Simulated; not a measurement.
Computed results, one entry a study.

```xyz
34
Lattice="2.889 0.000 0.000 0.000 4.086 0.000 0.000 0.000 63.595" Properties=species:S:1:pos:R:3 subject="I(V) of Ag(110) / 3.5 Å vacuum / Au(110)" method="plane-wave DFT, PBE, PAW files; density and current solved under bias between two reservoirs (Landauer), atoms on ideal sites; PAW set soft_1 (and 2 further levels or steps)" program="unnamed code" settings_of_one_run="cutoff 420 eV, 7×5×1 k-mesh, Fermi-Dirac occupations, smearing width 0.1 eV, left face Ag(110), right face Au(110), gap width 3.5 A, plane to plane, PAW set soft 1" cost="2 runs, 60 min in all on 4 threads of Intel Xeon Platinum 8488C (Sapphire Rapids), shared host (the runs of this entry)" notes="The program’s warnings: xc potential rough in thin density. On every other k-point the current differs by up to 3.1 % (at -1.6 V), a sign, though no proof, that the mesh serves. Spin-orbit coupling is left out, which matters for Au." conductance_at_0_v="3.1e14 S/m²" current_density_at_minus_1p6_v="-4.46e14 A/m²" current_density_at_minus_0p8_v="-2.41e14 A/m²" current_density_at_0p8_v="2.42e14 A/m²" current_density_at_1p6_v="4.56e14 A/m²" voltage_drop_at_1p6_v="1.18 V"
Ag    0.000    0.000    7.000
Ag    1.445    2.043    8.445
Ag    0.000    0.000    9.889
Ag    1.445    2.043   11.334
Ag    0.000    0.000   12.779
Ag    1.445    2.043   14.223
Ag    0.000    0.000   15.668
Ag    1.445    2.043   17.113
Ag    0.000    0.000   18.558
Ag    1.445    2.043   20.002
Ag    0.000    0.000   21.447
Ag    1.445    2.043   22.892
Ag    0.000    0.000   24.336
Ag    1.445    2.043   25.781
Ag    0.000    0.000   27.226
Ag    1.445    2.043   28.670
Ag    0.000    0.000   30.115
Au    0.000    0.000   33.615
Au    1.445    2.043   35.051
Au    0.000    0.000   36.488
Au    1.445    2.043   37.924
Au    0.000    0.000   39.360
Au    1.445    2.043   40.796
Au    0.000    0.000   42.233
Au    1.445    2.043   43.669
Au    0.000    0.000   45.105
Au    1.445    2.043   46.542
Au    0.000    0.000   47.978
Au    1.445    2.043   49.414
Au    0.000    0.000   50.850
Au    1.445    2.043   52.287
Au    0.000    0.000   53.723
Au    1.445    2.043   55.159
Au    0.000    0.000   56.595
```

[Logs are printed without paths, hosts, clocks, repeated set-up lines and the standing remarks that a program may print on its own settings, such as how far it seeks lower states.]

[Hosts, paths, dates, database ids (printed as entryN), source tags and the programs' standing remarks are cut or masked in the printed files.]
